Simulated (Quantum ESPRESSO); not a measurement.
# O K-edge XANES of Ti6O (P-31m)

Aim: the near-edge shape at the O K edge of Ti6O (P-31m), and what the core hole does to it.

Program: Quantum ESPRESSO 7.5. Level of theory: X-ray absorption near-edge structure, plane-wave PAW LDA, one-electron final states by a Lanczos continued fraction. Results are calculated unless marked as measured.

### 1. The starting structure

It takes space group P-31m (No. 162, trigonal). The conventional cell has a = 5.130 Å, b = 5.130 Å, c = 4.740 Å, α = 90.00°, β = 90.00°, γ = 120.00°. Nearest to Ti lie 1 O at 2.08 Å. Nearest to O lie 6 Ti at 2.08 Å. Farther neighbours and most contacts between anions are not listed.

### 2. The field without a hole

The ground state comes first: it tells whether the system has a gap, which decides how the excited electron is treated.

File scf.in:

```
&control
   calculation='scf', prefix='x', pseudo_dir='../pp', outdir='tmp', tprnfor=.true.
/
&system
   ibrav=0, nat=7, ntyp=2, nbnd=48
   ecutwfc=52, ecutrho=560
   occupations='smearing', smearing='mv', degauss=0.015
/
&electrons
   conv_thr=7.0e-08, electron_maxstep=120
   mixing_beta=0.5
/
ATOMIC_SPECIES
Ti 1.0 Ti.lda-spn-kjpaw.UPF
O3 1.0 O.lda-n-kjpaw.UPF
CELL_PARAMETERS angstrom
  5.13000000 0.00000000 0.00000000
  -2.56500000 4.44271032 0.00000000
  0.00000000 0.00000000 4.74000000
ATOMIC_POSITIONS crystal
Ti   0.33300000 0.33300000 0.75000000
Ti   0.66700000 0.00000000 0.75000000
Ti   0.00000000 0.66700000 0.75000000
Ti   0.66700000 0.66700000 0.25000000
Ti   0.00000000 0.33300000 0.25000000
Ti   0.33300000 0.00000000 0.25000000
O3   0.00000000 0.00000000 0.00000000
K_POINTS automatic
6 6 6 0 0 0
```

File Ti.lda-spn-kjpaw.ld1.in:

```
&input
   title='Ti', zed=22., rel=1, iswitch=3, dft='PZ',
   config='[Ar] 4s2 4p0 3d2'
/
&inputp
   file_pseudopw='Ti.lda-spn-kjpaw.UPF', author='',
   lpaw=.true.,
   pseudotype=3,
   lloc=-1,
   rcloc=1.6,
   which_augfun='PSQ',
   rmatch_augfun_nc=.true.,
   nlcc=.true.,
   new_core_ps=.true.,
   rcore=0.8,
   tm=.true.,
   lgipaw_reconstruction=.true., use_paw_as_gipaw=.true.
/
6
3S  1  0  2.00  0.00  0.85  1.30  0.0
4S  2  0  2.00  0.00  0.85  1.30  0.0
3P  2  1  6.00  0.00  0.80  1.60  0.0
4P  3  1  0.00  4.00  0.80  1.60  0.0
3D  3  2  2.00  0.00  0.80  1.50  0.0
3D  3  2  0.00  0.05  0.80  1.50  0.0
```

File O.lda-n-kjpaw.ld1.in:

```
&input
   title='O', zed=8., rel=1, iswitch=3, dft='PZ',
   config='[He] 2s2 2p4'
/
&inputp
   file_pseudopw='O.lda-n-kjpaw.UPF', author='',
   lpaw=.true.,
   pseudotype=3,
   lloc=-1,
   rcloc=1.1,
   which_augfun='PSQ',
   rmatch_augfun_nc=.true.,
   nlcc=.true.,
   new_core_ps=.true.,
   rcore=0.7,
   tm=.true.,
   lgipaw_reconstruction=.true., use_paw_as_gipaw=.true.
/
4
2S  1  0  2.00  0.00  1.00  1.30  0.0
2S  1  0  0.00  1.00  1.00  1.30  0.0
2P  2  1  4.00  0.00  0.90  1.35  0.0
2P  2  1  0.00  0.05  0.90  1.35  0.0
```

On the command line:

```
OMP_NUM_THREADS=1 mpirun --oversubscribe --bind-to none -np 4 pw.x -nk 4 -in scf.in > scf.out
```

Log:

```text
     [... banner and references ...]
using ibrav=0 with symmetry is DISCOURAGED, use correct ibrav instead

     G-vector sticks info
     --------------------

     Using Slab Decomposition

     bravais-lattice index     =            0
     lattice parameter (alat)  =       9.6943  a.u.
     unit-cell volume          =     729.0214 (a.u.)^3
     number of atoms/cell      =            7
     number of atomic types    =            2
     number of electrons       =        78.00
     number of Kohn-Sham states=           48
     kinetic-energy cutoff     =      52.0000  Ry
     charge density cutoff     =     560.0000  Ry
     scf convergence threshold =      7.0E-08
     mixing beta               =       0.5000
     number of iterations used =            8  plain     mixing
     Exchange-correlation= SLA  PZ   NOGX NOGC
                           (   1   1   0   0   0   0   0)

     celldm(1)=   9.694295  celldm(2)=   0.000000  celldm(3)=   0.000000
     celldm(4)=   0.000000  celldm(5)=   0.000000  celldm(6)=   0.000000

     crystal axes: (cart. coord. in units of alat)
               a(1) = (   1.000000   0.000000   0.000000 )
               a(2) = (  -0.500000   0.866025   0.000000 )
               a(3) = (   0.000000   0.000000   0.923977 )

     reciprocal axes: (cart. coord. in units 2 pi/alat)
               b(1) = (  1.000000  0.577350 -0.000000 )
               b(2) = (  0.000000  1.154701  0.000000 )
               b(3) = (  0.000000 -0.000000  1.082278 )

     PseudoPot. #1 for Ti:     Pseudo is Projector augmented-wave + core cor, Zval = 12.0

     ../pp/O.lda-n-kjpaw.UPF
     Pseudo is Projector augmented-wave + core cor, Zval =  6.0
     Shape of augmentation charge: PSQ
     Using radial grid of 1095 points,  4 beta functions with:
                l(1) =   0
                l(2) =   0
                l(3) =   1
                l(4) =   1
     Q(r) pseudized with 0 coefficients

     atomic species   valence    mass     pseudopotential
     Ti               12.00     1.00000     Ti( 1.00)
     O3                6.00     1.00000     O ( 1.00)

     12 Sym. Ops., with inversion, found

   Cartesian axes

     site n.     atom                  positions (alat units)
         1        Ti     tau(   1) = (   0.1665000   0.2883865   0.6929825  )
         2        Ti     tau(   2) = (   0.6670000   0.0000000   0.6929825  )
         3        Ti     tau(   3) = (  -0.3335000   0.5776389   0.6929825  )
         4        Ti     tau(   4) = (   0.3335000   0.5776389   0.2309942  )
         5        Ti     tau(   5) = (  -0.1665000   0.2883865   0.2309942  )
         6        Ti     tau(   6) = (   0.3330000   0.0000000   0.2309942  )
         7        O3     tau(   7) = (   0.0000000   0.0000000   0.0000000  )

     number of k points=    34  Marzari-Vanderbilt smearing, width (Ry)=  0.0150
                       cart. coord. in units 2pi/alat
        k(    1) = (   0.0000000   0.0000000   0.0000000), wk =   0.0092593
        k(    2) = (   0.0000000   0.0000000   0.1803797), wk =   0.0185185
        k(    3) = (   0.0000000   0.0000000   0.3607595), wk =   0.0185185
        k(    4) = (   0.0000000   0.0000000  -0.5411392), wk =   0.0092593
        k(    5) = (   0.0000000   0.1924501   0.0000000), wk =   0.0555556
[...]
k(   32) = (  -0.1666667  -0.4811252   0.3607595), wk =   0.1111111
        k(   33) = (  -0.3333333  -0.5773503   0.1803797), wk =   0.0185185
        k(   34) = (  -0.3333333  -0.5773503   0.3607595), wk =   0.0185185

     Dense  grid:   163201 G-vectors     FFT dimensions: (  75,  75,  72)

     Smooth grid:    36941 G-vectors     FFT dimensions: (  45,  45,  45)

     Initial potential from superposition of free atoms

     starting charge      77.9925, renormalised to      78.0000
     Starting wfcs are   64 randomized atomic wfcs
     Checking if some PAW data can be deallocated...

     per-process dynamical memory:   125.4 Mb

     Self-consistent Calculation

     iteration #  1     ecut=    52.00 Ry     beta= 0.50
     Davidson diagonalization with overlap
     ethr =  1.00E-02,  avg # of iterations =  2.4

     Threshold (ethr) on eigenvalues was too large:
     Diagonalizing with lowered threshold

     Davidson diagonalization with overlap
     ethr =  6.50E-04,  avg # of iterations =  4.1

     total energy              =   -1120.75042529 Ry
     estimated scf accuracy    <       0.52680311 Ry

     iteration #  2     ecut=    52.00 Ry     beta= 0.50
     Davidson diagonalization with overlap
     ethr =  6.75E-04,  avg # of iterations =  5.6

     total energy              =   -1120.84791507 Ry
     estimated scf accuracy    <       0.42009539 Ry

     iteration #  3     ecut=    52.00 Ry     beta= 0.50
     Davidson diagonalization with overlap
     ethr =  5.39E-04,  avg # of iterations =  5.6

     total energy              =   -1120.93914432 Ry
     estimated scf accuracy    <       0.01905869 Ry

     iteration #  4     ecut=    52.00 Ry     beta= 0.50
     Davidson diagonalization with overlap
     ethr =  2.44E-05,  avg # of iterations =  5.8

     total energy              =   -1120.94198989 Ry
     estimated scf accuracy    <       0.00144065 Ry

     iteration #  5     ecut=    52.00 Ry     beta= 0.50
     Davidson diagonalization with overlap
     ethr =  1.85E-06,  avg # of iterations =  9.7

     total energy              =   -1120.94231531 Ry
     estimated scf accuracy    <       0.00020858 Ry

     iteration #  6     ecut=    52.00 Ry     beta= 0.50
     Davidson diagonalization with overlap
     ethr =  2.67E-07,  avg # of iterations =  4.3

     total energy              =   -1120.94231432 Ry
     estimated scf accuracy    <       0.00006279 Ry

     iteration #  7     ecut=    52.00 Ry     beta= 0.50
     Davidson diagonalization with overlap
     ethr =  8.05E-08,  avg # of iterations =  6.2

     total energy              =   -1120.94233697 Ry
     estimated scf accuracy    <       0.00001811 Ry

     iteration #  8     ecut=    52.00 Ry     beta= 0.50
     Davidson diagonalization with overlap
     ethr =  2.32E-08,  avg # of iterations =  5.4

     total energy              =   -1120.94234120 Ry
     estimated scf accuracy    <       0.00000063 Ry

     iteration #  9     ecut=    52.00 Ry     beta= 0.50
     Davidson diagonalization with overlap
     ethr =  8.08E-10,  avg # of iterations =  5.1

     End of self-consistent calculation

          k = 0.0000 0.0000 0.0000 (  4617 PWs)   bands (ev):

   -43.0246 -42.8997 -42.8841 -42.8841 -42.8815 -42.8815 -20.0190 -19.7406
   -19.6472 -19.6174 -19.6174 -19.5837 -19.5837 -19.5291 -19.5015 -19.5015
   -19.4993 -19.4993 -19.4456 -19.3048 -19.3048 -19.2507 -19.2181 -19.2181
    -7.1315   6.1511   6.2189   6.2189   7.9505  11.5136  11.7199  11.8129
    11.8750  11.8750  12.1515  12.2903  12.2903  13.3866  13.4354  13.4354
    13.8506  13.8506  13.9887  14.3854  14.3854  14.6994  14.7482  14.7482

     [... bands of 33 further k-points ...]

     the Fermi energy is    13.2422 ev

!    total energy              =   -1120.94234155 Ry
     total all-electron energy =    -10373.839937 Ry
     estimated scf accuracy    <          3.9E-09 Ry
     smearing contrib. (-TS)   =       0.00146149 Ry
     internal energy E=F+TS    =   -1120.94380304 Ry

     The total energy is F=E-TS. E is the sum of the following terms:
     one-electron contribution =    -244.70598728 Ry
     hartree contribution      =     155.86015145 Ry
     xc contribution           =    -117.49008928 Ry
     ewald contribution        =    -535.16780640 Ry
     one-center paw contrib.   =    -379.44007154 Ry

     convergence has been achieved in   9 iterations

     Forces acting on atoms (cartesian axes, Ry/au):

     atom    1 type  1   force =    -0.00492159   -0.00852445   -0.01307197
     atom    2 type  1   force =     0.00984319   -0.00000000   -0.01307197
     atom    3 type  1   force =    -0.00492159    0.00852445   -0.01307197
     atom    4 type  1   force =     0.00492159    0.00852445    0.01307197
     atom    5 type  1   force =     0.00492159   -0.00852445    0.01307197
     atom    6 type  1   force =    -0.00984319   -0.00000000    0.01307197
     atom    7 type  2   force =     0.00000000    0.00000000    0.00000000

     Total force =     0.040082     Total SCF correction =     0.000223

     XML data file, charge density, pseudopotentials, collected wavefunctions

=------------------------------------------------------------------------------=
   JOB DONE.
=------------------------------------------------------------------------------=
```

It took 36 s on 4 MPI ranks of Intel Xeon Platinum 8488C (Sapphire Rapids), shared host; peak memory 0.3 GiB.

Absorbing atoms carry a label of their own (element plus a letter or digit), as the spectrum program needs them as separate species.

The mesh shows no gap, so the system is treated as a metal and the core electron is put at the Fermi level (neutral cell).

### 3. Spectrum without a core hole, O atom 7

This cheap baseline ignores the attraction of the hole: it shows the absorber's empty states as they are in the ground state.

The absorber has 6 Ti at 2.08 Å (octahedral, site symmetry -3m).

File xspectra.in:

```
&input_xspectra
   calculation='xanes_dipole', edge='K'
   prefix='x', outdir='tmp', xiabs=2, xe0=13.2422
   xonly_plot=.false., x_save_file='xanes.sav'
   xniter=3000, xcheck_conv=20, xerror=0.005
   xcoordcrys=.false., xepsilon(1)=1, xepsilon(2)=0, xepsilon(3)=0
/
&plot
   xnepoint=413, xemin=-10, xemax=45, terminator=.true., cut_occ_states=.true.
   xgamma=0.4
/
&pseudos
   filecore='../O.wfc'
/
&cut_occ
   cut_desmooth=0.1, cut_stepl=0.05, cut_stepu=0.05, cut_ierror=1e-5
/
7 7 6 0 0 0
```

On the command line:

```
OMP_NUM_THREADS=1 mpirun --oversubscribe --bind-to none -np 4 xspectra.x -nk 4 -in xspectra.in > xspectra.out
```

Log:

```text
     [... banner and references ...]
Reading input_file

     calculation: xanes_dipole

     xepsilon  [cartesian coordinates]:   1.000000   0.000000   0.000000

     xonly_plot: FALSE
        => complete calculation: Lanczos + spectrum plot

     filecore (core-wavefunction file): ../O.wfc

     main plot parameters:
        cut_occ_states: TRUE
        gamma_mode:  constant
        -> using xgamma [eV]:  0.40
        xemin [eV]: -10.00
        xemax [eV]:  45.00
        xnepoint:  413
        xe0 [eV]:  13.242200 (energy zero read in input file)

[...]
Results of STEP 1 successfully written in x_save_file
     x_save_file name:
     ->  xanes.sav
     x_save_file version:  2

     ... End STEP 1 ...

     ... Begin STEP 2 ...

     The spectrum is calculated using the following parameters:
        xe0 [eV]:   13.2422
        the occupied states are elimintate from the spectrum
        xemin [eV]: -10.00
        xemax [eV]:  45.00
        xnepoint:  413
        constant broadening parameter [eV]:    0.400
        Core level energy [eV]:  -543.1
         (from electron binding energy of neutral atoms in X-ray data booklet)

     Cross-section successfully written in xanes.dat

     ... End STEP 2 ...

                                END JOB XSpectra
```

It took 3.5 min on 4 MPI ranks; peak memory 0.22 GiB; 14 min of CPU time.

The O K spectrum, O atom 7, no core hole (energy from the energy zero of the input (xe0, at the border of filled and empty states); intensity scaled to a mean of 1 over the first 20 eV; the points at xe0, where the cut of filled states can leave a spike, are interpolated; polarised curves are means over the symmetry-equivalent atoms):

```
E (eV)  isotropic  ε ⊥ c  ε ∥ c
  -2.0       0.06   0.07   0.06
  -1.5       0.08   0.08   0.08
  -1.0       0.11   0.11   0.10
  -0.5       0.16   0.16   0.14
   0.0       0.29   0.31   0.26
   0.5       0.47   0.50   0.40
   1.0       0.75   0.79   0.66
   1.5       1.22   1.30   1.08
   2.0       1.91   2.08   1.55
   2.5       2.17   2.25   2.03
   3.0       1.98   1.90   2.15
   3.5       2.39   2.20   2.75
   4.0       2.18   2.05   2.42
   4.5       1.97   1.99   1.93
   5.0       1.68   1.71   1.60
   5.5       1.29   1.31   1.25
   6.0       1.06   1.09   1.02
   6.5       0.91   0.93   0.88
   7.0       0.64   0.69   0.54
   7.5       0.53   0.57   0.45
   8.0       0.47   0.51   0.39
   8.5       0.45   0.46   0.43
   9.0       0.59   0.59   0.58
   9.5       0.69   0.70   0.66
  10.0       0.81   0.81   0.80
  10.5       1.19   1.07   1.43
  11.0       1.33   1.14   1.71
  11.5       1.08   0.87   1.51
  12.0       0.77   0.68   0.96
  12.5       0.68   0.68   0.68
  13.0       0.73   0.79   0.61
  13.5       0.67   0.73   0.56
  14.0       0.65   0.72   0.53
  14.5       0.67   0.77   0.49
  15.0       0.77   0.92   0.47
  15.5       0.79   0.96   0.45
  16.0       0.77   0.90   0.51
  16.5       0.80   0.86   0.68
  17.0       0.79   0.79   0.79
  17.5       0.77   0.74   0.81
  18.0       0.75   0.74   0.78
  18.5       0.83   0.88   0.73
  19.0       0.79   0.86   0.66
  19.5       0.62   0.67   0.51
  20.0       0.51   0.50   0.54
  20.5       0.55   0.46   0.73
  21.0       0.59   0.46   0.87
  21.5       0.60   0.43   0.93
  22.0       0.69   0.46   1.16
  22.5       0.75   0.57   1.10
  23.0       0.76   0.68   0.93
  23.5       0.82   0.78   0.89
  24.0       0.81   0.83   0.78
  24.5       0.74   0.81   0.62
  25.0       0.75   0.80   0.64
  25.5       0.77   0.83   0.64
  26.0       0.76   0.81   0.66
  26.5       0.73   0.78   0.64
  27.0       0.65   0.73   0.50
  27.5       0.59   0.65   0.46
  28.0       0.53   0.60   0.39
  28.5       0.57   0.65   0.41
  29.0       0.61   0.69   0.46
  29.5       0.60   0.65   0.51
  30.0       0.63   0.63   0.65
  30.5       0.60   0.59   0.62
  31.0       0.59   0.63   0.52
  31.5       0.60   0.65   0.52
  32.0       0.60   0.63   0.55
```

Main maxima below 24 eV (height): 2.4 eV (2.20), 3.6 eV (2.43), 10.8 eV (1.36), 15.2 eV (0.81), 18.7 eV (0.84) and 23.8 eV (0.84). A K edge sees empty p states; the first features are O p mixed into the empty d states of the Ti neighbours, and the broad ones above probably into the cations' higher empty bands.

### 4. Another broadening

The final state's lifetime shortens with energy, so measured features broaden above the edge; the saved Lanczos coefficients are redrawn with a width that grows.

File xspectra_plot.in:

```
&input_xspectra
   calculation='xanes_dipole', edge='K'
   prefix='x', outdir='tmp', xiabs=2, xe0=13.2422
   xonly_plot=.true., x_save_file='xanes.sav'
   xniter=3000, xcheck_conv=20, xerror=0.005
   xcoordcrys=.false., xepsilon(1)=1, xepsilon(2)=0, xepsilon(3)=0
/
&plot
   xnepoint=413, xemin=-10, xemax=45, terminator=.true., cut_occ_states=.true.
   gamma_mode='variable', gamma_energy(1)=4, gamma_energy(2)=25, gamma_value(1)=0.3, gamma_value(2)=2.5
/
&pseudos
   filecore='../O.wfc'
/
&cut_occ
   cut_desmooth=0.1, cut_stepl=0.05, cut_stepu=0.05, cut_ierror=1e-5
/
7 7 6 0 0 0
```

On the command line:

```
OMP_NUM_THREADS=1 xspectra.x -in xspectra_plot.in > xspectra_plot.out
```

Log:

```text
     [... banner and references ...]
Reading input_file
     -------------------------------------------------------------------------

     calculation: xanes_dipole

     xonly_plot: TRUE
        => only the spectrum plot

     main plot parameters:
        cut_occ_states: TRUE
        gamma_mode:  variable
        -> first, constant up to point ( 4.00, 0.30) [eV]
        -> then, linear up to point (25.00, 2.50) [eV]
        -> finally, constant up to xemax
        xemin [eV]: -10.00
        xemax [eV]:  45.00
        xnepoint:  413
[...]
xemin [eV]: -10.00
        xemax [eV]:  45.00
        xnepoint:  413
        energy-dependent broadening parameter:
         -> first, constant up to point ( 4.00, 0.30) [eV]
         -> then, linear up to point (25.00, 2.50) [eV]
         -> finally, constant up to xemax
        Core level energy [eV]:  -543.1
         (from electron binding energy of neutral atoms in X-ray data booklet)

     Cross-section successfully written in xanes.dat

     -------------------------------------------------------------------------
                                END JOB XSpectra
     -------------------------------------------------------------------------
[key lines of the parts left out:]
Fermi level [eV]:  13.6009
```

Elapsed: 7.8 s, on 1 MPI rank; peak memory 0.05 GiB.

With a Lorentzian half width 0.3 eV up to 4 eV, rising linearly to 2.5 eV at 25 eV, the maxima are 2.4 eV (2.37), 3.6 eV (2.64) and 10.8 eV (1.00).

### 5. Reference energy of the supercell

The photon energy needs a difference of total energies, so the cell and mesh of the coming hole run are first run without a hole.

File scf.in:

```
&control
   calculation='scf', prefix='x', pseudo_dir='../pp', outdir='tmp', tprnfor=.true.
/
&system
   ibrav=0, nat=14, ntyp=2, nbnd=96
   ecutwfc=52, ecutrho=560
   occupations='smearing', smearing='mv', degauss=0.015
/
&electrons
   conv_thr=1.4e-07, electron_maxstep=120
   mixing_beta=0.5
/
ATOMIC_SPECIES
Ti 1.0 Ti.lda-spn-kjpaw.UPF
O 1.0 O.lda-n-kjpaw.UPF
CELL_PARAMETERS angstrom
  2.56500000 -4.44271032 0.00000000
  -2.56500000 -4.44271032 0.00000000
  0.00000000 0.00000000 -9.48000000
ATOMIC_POSITIONS crystal
Ti   0.00000000 0.66700000 0.62500000
Ti   0.00000000 0.66700000 0.12500000
Ti   0.66700000 0.33300000 0.62500000
Ti   0.66700000 0.33300000 0.12500000
Ti   0.33300000 0.00000000 0.62500000
Ti   0.33300000 0.00000000 0.12500000
Ti   0.00000000 0.33300000 0.87500000
Ti   0.00000000 0.33300000 0.37500000
Ti   0.66700000 0.00000000 0.87500000
Ti   0.66700000 0.00000000 0.37500000
Ti   0.33300000 0.66700000 0.87500000
Ti   0.33300000 0.66700000 0.37500000
O    0.00000000 0.00000000 0.00000000
O    0.00000000 0.00000000 0.50000000
K_POINTS automatic
6 6 3 0 0 0
```

On the command line:

```
OMP_NUM_THREADS=1 mpirun --oversubscribe --bind-to none -np 4 pw.x -nk 4 -in scf.in > scf.out
```

Log:

```text
     [... banner and references ...]
[banner, memory and clock lines left out]
Found identity + (  0.0000  0.0000  0.5000) symmetry
     This is a supercell, fractional translations are disabled
     using ibrav=0 with symmetry is DISCOURAGED, use correct ibrav instead

     G-vector sticks info

     bravais-lattice index     =            0
     lattice parameter (alat)  =       9.6943  a.u.
     unit-cell volume          =    1458.0429 (a.u.)^3
[...]
atom    1 type  1   force =    -0.00493340   -0.00854491   -0.01312491
     atom    2 type  1   force =    -0.00493451   -0.00854682   -0.01304381
     atom    3 type  1   force =     0.00986681   -0.00000000   -0.01312491
[...]
atom   13 type  2   force =    -0.00000000   -0.00000000    0.00000000
     atom   14 type  2   force =     0.00000000   -0.00000000    0.00000000

     Total force =     0.056771     Total SCF correction =     0.001802

     XML data file, charge density, pseudopotentials, collected wavefunctions
[key lines of the parts left out:]
!    total energy              =   -2241.88468543 Ry
the Fermi energy is    13.2423 ev
convergence has been achieved in  12 iterations
```

Run time: 2.3 min. Hardware: 4 MPI ranks; peak memory 0.54 GiB.

Reference energy: -282286.565 eV with the cores included.

(Continued in part 2 of 4.)

[Banner, clock and machine lines of the logs are left out without a mark of their own.]

[Logs are printed without paths, hosts, clocks, repeated set-up lines and the standing remarks that a program may print on its own settings, such as how far it seeks lower states.]

[Hosts, paths, dates, database ids (printed as entryN), source tags and the programs' standing remarks are cut or masked in the printed files.]

[Lists of maxima count a maximum above −3 eV only where it reaches 4 % of the highest in the window and stands out from its surroundings by 2 % of it (1.5 % where it reaches 55 %); shoulders and weaker maxima are passed over, and of the rest the first, up to two pre-edge ones and the few strongest are named.]
